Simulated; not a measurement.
# Magnetic state of 1 ML Ni on Ta(110), 1 substrate layers from several starts

Does 1 ML Ni on Ta(110), 1 substrate layers prefer parallel or opposed moments?

Main program and level: unnamed code; PBE; plane-wave spin-polarised DFT, collinear, PAW, relaxation of atoms; PAW set soft_1.

Report form: the programs' logs are mostly left out.

## Step 1: Set-up

The cell holds 2 atoms: 1 Ta and 1 Ni. Cell: a = 2.860 Å, b = 2.860 Å, c = 16.098 Å, α = 90.0°, β = 90.0°, γ = 109.5°. pseudomorphic film on the measured substrate lattice, hard-sphere layer spacings, unrelaxed, 14 A of vacuum. Vacuum lies along c.

## Step 2: A first, coarse relaxation

The free atoms are relaxed at fixed cell.

The input, input.yaml:

```yaml
crystal:
  lattice:
    - [1.65128, -2.335263, 0.0]
    - [1.65128, 2.335263, 0.0]
    - [0.0, 0.0, 16.0982]
  atoms:
    - { symbol: Ta, position: [0.0, 0.0, 0.434831] }
    - { symbol: Ni, position: [0.5, 0.5, 0.565169], spin: 1.0 }
magnetization:
  spin_polarized: true
kpoints:
  mp_grid: { grid: [10, 10, 1] }
hamiltonian:
  xc: pbe
  pseudopotentials: { kind: paw, paw: { folder: soft_1 } }
scf:
  occupations: { method: fermi_dirac, width: 0.1 }
  lower_state_search: "off"
relax:
  adjacent_minimum: "off"
  f_tol: 0.05
  max_steps: 40
```

Launch:

```console
$ dft run input.yaml --threads 4 --pin off --max-ram 8192MiB --backend cpu --events-out ev --progress --plain --runs-dir out
```

The job ended after 14 s (4 threads of Intel Xeon at 2.60GHz (Ice Lake), shared host; peak memory 0.53 GiB).

Step by step:

| step | energy less that of the first step (eV) | largest force component (eV/Å) |
| --- | --- | --- |
| 1 | 0.0000 | 1.5812 |
| 2 | -0.2150 | 0.9389 |
| 3 | -0.2606 | 0.0687 |
| 4 | -0.2609 | 0.0002 |

Forces are held to the 4 operations that the run works with; a distortion that breaks them can't arise in this run.

The atoms that moved most (Å):

| atom | dx | dy | dz | length |
| --- | --- | --- | --- | --- |
| Ta1 | 0.000 | 0.000 | 0.144 | 0.144 |
| Ni2 | 0.000 | 0.000 | -0.144 | 0.144 |

The relaxed structure:

```xyz
2
Lattice="1.6513 -2.3353 0.0000 1.6513 2.3353 0.0000 0.0000 0.0000 16.0982" Properties=species:S:1:pos:R:3
Ta    0.0000    0.0000    7.1439
Ni    1.6513    0.0000    8.9543
```

The relaxation ends 130 meV an atom lower, with a largest force component of 1.7e-4 eV/Å.

## Step 3: Relaxation

Starting from the last geometry, the atoms are relaxed further.

input.yaml, the sections that differ from step 2:

```yaml
crystal:
  lattice:
    - [1.65128, -2.335263, 0.0]
    - [1.65128, 2.335263, 0.0]
    - [0.0, 0.0, 16.0982]
  atoms:
    - { symbol: Ta, position: [0.0, 0.0, 0.44377287] }
    - { symbol: Ni, position: [0.5, 0.5, 0.55622713], spin: 1.0 }
kpoints:
  mp_grid: { grid: [14, 14, 1] }
relax:
  adjacent_minimum: "off"
  f_tol: 0.01
  max_steps: 60
# magnetization, hamiltonian, scf: as in step 2
```

Wall time 13 s (4 threads); peak memory 0.6 GiB.

Hardly anything moved in the relaxation; the energy changed by under 0.2 meV an atom.

## Step 4: Run 1 (ferro +)

The first start has every moment pointing the same way.

Changes to input.yaml since step 3:

```diff
@@ -18,5 +18,6 @@
   lower_state_search: "off"
-relax:
-  adjacent_minimum: "off"
-  f_tol: 0.01
-  max_steps: 60
+checkpoint:
+  write: ground.run
+  compress: false
+  write_wavefunctions: false
+  write_every: 100000
```

Run time: 9.4 s. Hardware: 4 threads; peak memory 0.56 GiB.

The site moment vanishes on all atoms.

The run ends non-magnetic by the rule used here (no moment over 0.15 μB; the largest is 0.000).

## Step 5: Run 2 (antiferro q=(1/2,1/2,0) +−)

Wavevectors q are in fractions of the reciprocal vectors of the first cell as typed.

Opposed moments come next; the k mesh has the same density, so that energies compare.

The cell is doubled to 4 atoms to hold this order.

input.yaml, the sections that differ from step 4:

```yaml
crystal:
  lattice:
    - [3.30256, -4.670526, 0.0]
    - [3.30256, 0.0, 0.0]
    - [0.0, 0.0, 16.0982]
  atoms:
    - { symbol: Ta, position: [0.0, 0.0, 0.44377287] }
    - { symbol: Ta, position: [0.5, 0.0, 0.44377287] }
    - { symbol: Ni, position: [0.0, 0.5, 0.55622713], spin: 1.0 }
    - { symbol: Ni, position: [0.5, 0.5, 0.55622713], spin: -1.0 }
kpoints:
  mp_grid: { grid: [7, 14, 1] }
# magnetization, hamiltonian, scf, checkpoint: as in step 4
```

Wall time 7.7 s (4 threads); peak memory 0.79 GiB; 29 s of CPU time.

The site moment vanishes on all atoms.

The run ends non-magnetic by the rule used here (no moment over 0.15 μB; the largest is 0.000).

## Step 6: Results

| Quantity | Value |
| --- | --- |
| lowest state found | non-magnetic |
| starts that kept a moment | 0 of 2 |

None of the 2 starts keeps a moment, so these runs find no magnetism at this level; orders in larger cells may still exist. The runs' energies spread over under 0.001 meV an atom.

Caveats: Only free energies at a smearing of 0.1 eV are compared; with states at the Fermi level the differences shift at zero width. Only 1 distinct collinear end states were compared; further patterns, canted and longer-period orders are not in the ranking. The program's own search for lower states was off in the run that this rests on.

[Logs and program files are shortened in this print: banners, set-up blocks, solver, clock and traceback lines can be left out without a mark of their own.]

[Logs are printed without paths, hosts, clocks, repeated set-up lines and the standing remarks that a program may print on its own settings, such as how far it seeks lower states.]

[Hosts, paths, dates, database ids (printed as entryN), source tags and the programs' standing remarks are cut or masked in the printed files.]

[Where a cell is said to come from a database of computed structures, the database is the Materials Project.]
